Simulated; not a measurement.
# Na on Au(111): change of the work function, part 3 of 3

How does Na on the hcp site change the work function of Au(111) as the layer fills?

Plane-wave DFT, RPBE, built-in PAW.

So far, work function, upper face (eV): step 2 (the clean slab) 5.04; step 3 (the covered slab, k-mesh 4×4×1, coverage 0.111 ML) 2.82; step 4 (adsorbate added, k-mesh 6×6×1, coverage 0.25 ML) 1.62; step 6 (the slab at 0.25 ML, atoms frozen) 1.62.

### 7. The substrate of the 0.25 ML cell alone

System of this step: Na/Au(111), substrate alone, atoms held. The cell holds 16 atoms: 16 Au. Cell: a = 5.770 Å, b = 5.770 Å, c = 28.140 Å, α = 90.0°, β = 90.0°, γ = 60.0°. Vacuum lies along c.

The second part, atoms unmoved.

Contents of input.yaml:

```yaml
crystal:
  lattice:
    - [5.7699913344, 0.0, 0.0]
    - [2.8849956672, 4.9969590752, 0.0]
    - [0.0, 0.0, 28.1399060113]
  atoms:
    - { symbol: Au, position: [0.0, 0.0, 0.3198304926] }
    - { symbol: Au, position: [0.1666666667, 0.1666666667, 0.4035404061] }
    - { symbol: Au, position: [0.3333333333, 0.3333333333, 0.4931186092] }
    - { symbol: Au, position: [0.0, 0.0, 0.5965639031] }
    - { symbol: Au, position: [0.0, 0.5, 0.3198304926] }
    - { symbol: Au, position: [0.1666666667, 0.6666666667, 0.4035404061] }
    - { symbol: Au, position: [0.3323896896, 0.8338051552, 0.4936811272] }
    - { symbol: Au, position: [-0.0030921822, 0.5015460911, 0.5862827014] }
    - { symbol: Au, position: [0.5, 0.0, 0.3198304926] }
    - { symbol: Au, position: [0.6666666667, 0.1666666667, 0.4035404061] }
    - { symbol: Au, position: [0.8338051552, 0.3323896896, 0.4936811272] }
    - { symbol: Au, position: [0.5015460911, -0.0030921822, 0.5862827014] }
    - { symbol: Au, position: [0.5, 0.5, 0.3198304926] }
    - { symbol: Au, position: [0.6666666667, 0.6666666667, 0.4035404061] }
    - { symbol: Au, position: [0.8338051552, 0.8338051552, 0.4936811272] }
    - { symbol: Au, position: [0.5015460911, 0.5015460911, 0.5862827014] }
kpoints:
  mp_grid: { grid: [6, 6, 1] }
hamiltonian:
  xc: rpbe
scf:
  occupations: { method: fermi_dirac, width: 0.1 }
  convergence: { dr2_threshold: 1.0e-08 }
efield:
  axis: 3
  dipole_correction: true
  ramp_position: 0.97
  ramp_width: 0.06
output:
  write_potential: true
  write_density: true
  volumetric_format: npy
```

Run with:

```bash
$ dft run input.yaml --threads 4 --pin off --max-ram 12288MiB --backend cpu --events-out ev --progress --plain --runs-dir out
```

Elapsed: 42 s, on 4 threads of Arm Neoverse V1, shared host; peak memory 3.1 GiB; 2.7 min of CPU time.

Numbers from this step:

| Property | Result |
| --- | --- |
| energy at zero smearing | -210613.5244 eV |
| work function, upper face | 5.103 eV |
| work function, lower face | 4.933 eV |
| dipole along the normal | -0.02703 e·Å |
| step between the vacuum levels | 0.1696 eV |

The work function of the upper face is 5.10 eV.

### 8. The adsorbate layer of the 0.25 ML cell alone

System of this step: Na/Au(111), adsorbate layer alone, atoms held. The cell holds 1 atom: 1 Na. Cell: a = 5.770 Å, b = 5.770 Å, c = 28.140 Å, α = 90.0°, β = 90.0°, γ = 60.0°. Vacuum lies along c.

The third part; a free layer of atoms may carry a moment, so spin is on.

input.yaml, the sections that differ from step 7:

```yaml
crystal:
  lattice:
    - [5.7699913344, 0.0, 0.0]
    - [2.8849956672, 4.9969590752, 0.0]
    - [0.0, 0.0, 28.1399060113]
  atoms:
    - { symbol: Na, position: [0.3333333333, 0.3333333333, 0.6707443944], spin: 1.0 }
magnetization:
  spin_polarized: true
# kpoints, hamiltonian, scf, efield, output: as in step 7
```

Run time: 5.9 s. Hardware: 4 threads; peak memory 0.86 GiB; 22 s of CPU time.

This step gave:

* energy at zero smearing: -1488.3086 eV
* work function, upper face: 2.802 eV
* dipole along the normal: 7.33e-6 e·Å

At this spacing and smearing the free layer keeps no moment.

### 9. Where the charge went at 0.25 ML

This step: plane-wave DFT, RPBE, built-in PAW; density difference on adsorption.

The densities of the parts are taken from that of the whole and averaged over planes; the first moment of what is left gives the step in the potential.

This step gave:

```yaml
largest_charge_moved: 0.009447 e/Å²
potential_step_from_the_moved_charge: -3.554 eV
```

Planar mean, whole system less its parts. Table of electron density difference by z:

```
z (Å)  electron density difference (e/Å³)
    5                             -3.4e-7
    6                             -2.9e-6
    7                             -4.2e-6
    8                              1.0e-4
    9                             -1.3e-5
   10                              9.8e-5
   11                             -1.2e-6
   12                              2.7e-4
   13                              5.0e-5
   14                             -1.9e-4
   15                             0.00121
   16                            -0.00197
   17                             -2.0e-4
   18                             0.00940
   19                            -0.00320
   20                            -0.00474
   21                            -0.00176
   22                             -3.4e-4
   23                             -4.3e-5
   24                              1.5e-6
   25                              3.0e-6
   26                              1.2e-6
```

Planar mean, whole system less its parts. Table of electrons moved below z by z:

| z (Å) | electrons moved below z (e/Å²) |
| --- | --- |
| 5 | -7.0e-8 |
| 6 | -1.6e-6 |
| 7 | -6.5e-6 |
| 8 | 4.0e-5 |
| 9 | 1.7e-5 |
| 10 | 1.8e-4 |
| 11 | 1.2e-4 |
| 12 | -1.7e-4 |
| 13 | 1.6e-4 |
| 14 | -1.2e-4 |
| 15 | 0.00113 |
| 16 | -0.00104 |
| 17 | -0.00168 |
| 18 | 0.00758 |
| 19 | 0.00848 |
| 20 | 0.00398 |
| 21 | 9.2e-4 |
| 22 | 1.3e-4 |
| 23 | 4.4e-6 |
| 24 | -5.3e-6 |
| 25 | -2.1e-6 |
| 26 | -2.1e-7 |

### 10. Varying the input

This step: plane-wave DFT, RPBE, built-in PAW.

System of this step: Au(111). The cell holds 4 atoms: 4 Au. Cell: a = 2.885 Å, b = 2.885 Å, c = 25.067 Å, α = 90.0°, β = 90.0°, γ = 60.0°. Vacuum lies along c.

An input spoilt on purpose, to show how the run answers: it repeats the earlier run at 0 ML with efield.amplitude to 5.0, and scf.max_iter set to 100.

Contents of input.yaml:

```yaml
crystal:
  lattice:
    - [2.8849956672, 0.0, 0.0]
    - [1.4424978336, 2.4984795376, 0.0]
    - [0.0, 0.0, 25.0667672949]
  atoms:
    - { symbol: Au, position: [0.0, 0.0, 0.3590411118] }
    - { symbol: Au, position: [0.3333333333, 0.3333333333, 0.4530137039] }
    - { symbol: Au, position: [0.6666666667, 0.6666666667, 0.5469862961] }
    - { symbol: Au, position: [0.0, 0.0, 0.6409588882] }
kpoints:
  mp_grid: { grid: [12, 12, 1] }
hamiltonian:
  xc: rpbe
scf:
  occupations: { method: fermi_dirac, width: 0.1 }
  convergence: { dr2_threshold: 1.0e-08 }
  max_iter: 100
efield:
  axis: 3
  dipole_correction: true
  ramp_position: 0.97
  ramp_width: 0.06
  amplitude: 5.0
relax:
  f_tol: 0.02
  max_steps: 60
  constraints: [{ sites: [0, 1] }]
output:
  write_potential: true
  write_density: true
  volumetric_format: npy
```

Run time: 2.5 min. Hardware: 4 threads; peak memory 0.52 GiB.

```csv
quantity,this run,earlier run,difference
dipole along the normal (e·Å),3.338,-0.004652,3.3
```

The applied field differs between the two, so the dipoles differ in any case.

In so strong a field the program warns of density in the ramp of the sawtooth; these numbers are not the system's.

### 11. What came out

```json
{
  "work function of the clean face": "5.04 eV",
  "work function at 0.11 ML": "2.82 eV",
  "work function at 0.25 ML": "1.62 eV",
  "dipole per adsorbate at 0.11 ML, positive end outwards": "3.88 D",
  "step of the potential from the moved charge at 0.25 ML, upper less lower side, atoms held": "-3.55 eV"
}
```

What this shows: Na lowers the work function of Au(111) at the lowest coverage, by 2.22 eV: the adsorbate layer has its positive end outwards. The slab has 4 layers, at the tabulated experimental lattice constant, one starting site was run, and quantum-size effects of a slab this thin can reach one or two tenths of an eV.

[Logs are printed without paths, hosts, clocks, repeated set-up lines and the standing remarks that a program may print on its own settings, such as how far it seeks lower states.]

[Hosts, paths, dates, database ids (printed as entryN), source tags and the programs' standing remarks are cut or masked in the printed files.]

[Maps of the electrostatic potential energy from the program leave out the sawtooth potential of an applied field or a dipole correction, so their vacuum need not be flat; planar profiles and work functions include it.]
